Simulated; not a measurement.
Records of electronic-structure calculations.

```
Ir(100) + 2 layers Pd(100) / 5.0 Å vacuum / Ir(100): current against voltage
1.0
     2.71487    0.00000    0.00000
     0.00000    2.71487    0.00000
     0.00000    0.00000   69.02710
Ir Pd
26 2
Direct
  0.00000 0.00000 0.10141
  0.50000 0.50000 0.12922
  0.00000 0.00000 0.15703
  0.50000 0.50000 0.18484
  0.00000 0.00000 0.21265
  0.50000 0.50000 0.24046
  0.00000 0.00000 0.26827
  0.50000 0.50000 0.29609
  0.00000 0.00000 0.32390
  0.50000 0.50000 0.35171
  0.00000 0.00000 0.37952
  0.50000 0.50000 0.40733
  0.00000 0.00000 0.43514
  0.00000 0.00000 0.56486
  0.50000 0.50000 0.59267
  0.00000 0.00000 0.62048
  0.50000 0.50000 0.64829
  0.00000 0.00000 0.67610
  0.50000 0.50000 0.70391
  0.00000 0.00000 0.73173
  0.50000 0.50000 0.75954
  0.00000 0.00000 0.78735
  0.50000 0.50000 0.81516
  0.00000 0.00000 0.84297
  0.50000 0.50000 0.87078
  0.00000 0.00000 0.89859
  0.50000 0.50000 0.46350
  0.00000 0.00000 0.49243
# method: plane-wave DFT, PBE, PAW files; density and current solved under bias between two reservoirs (Landauer), atoms on ideal sites; PAW set soft_1 (and 1 further level or step)
# program: unnamed code
# settings of one run: cutoff 420 eV, 7×7×1 k-mesh, Fermi-Dirac occupations, smearing width 0.1 eV, lead face Ir(100), overlayer Pd(100), overlayer layers 2, gap 5 A, plane to plane, PAW set soft 1
# cost: 1 run, 28 min in all on 4 threads of Arm Neoverse V1, shared host (the runs of this entry)
# notes: The program’s warnings: xc potential rough in thin density. Spin-orbit coupling is left out, which matters for Ir.
# conductance at 0 V: 5.4e13 S/m²
# current density at -1 V: -7.16e13 A/m²
# current density at -0.5 V: -3.22e13 A/m²
# current density at 0.5 V: 2.71e13 A/m²
# current density at 1 V: 6.19e13 A/m²
# voltage drop at 1 V: 0.973 V
```

[Logs are printed without paths, hosts, clocks, repeated set-up lines and the standing remarks that a program may print on its own settings, such as how far it seeks lower states.]

[Hosts, paths, dates, database ids (printed as entryN), source tags and the programs' standing remarks are cut or masked in the printed files.]
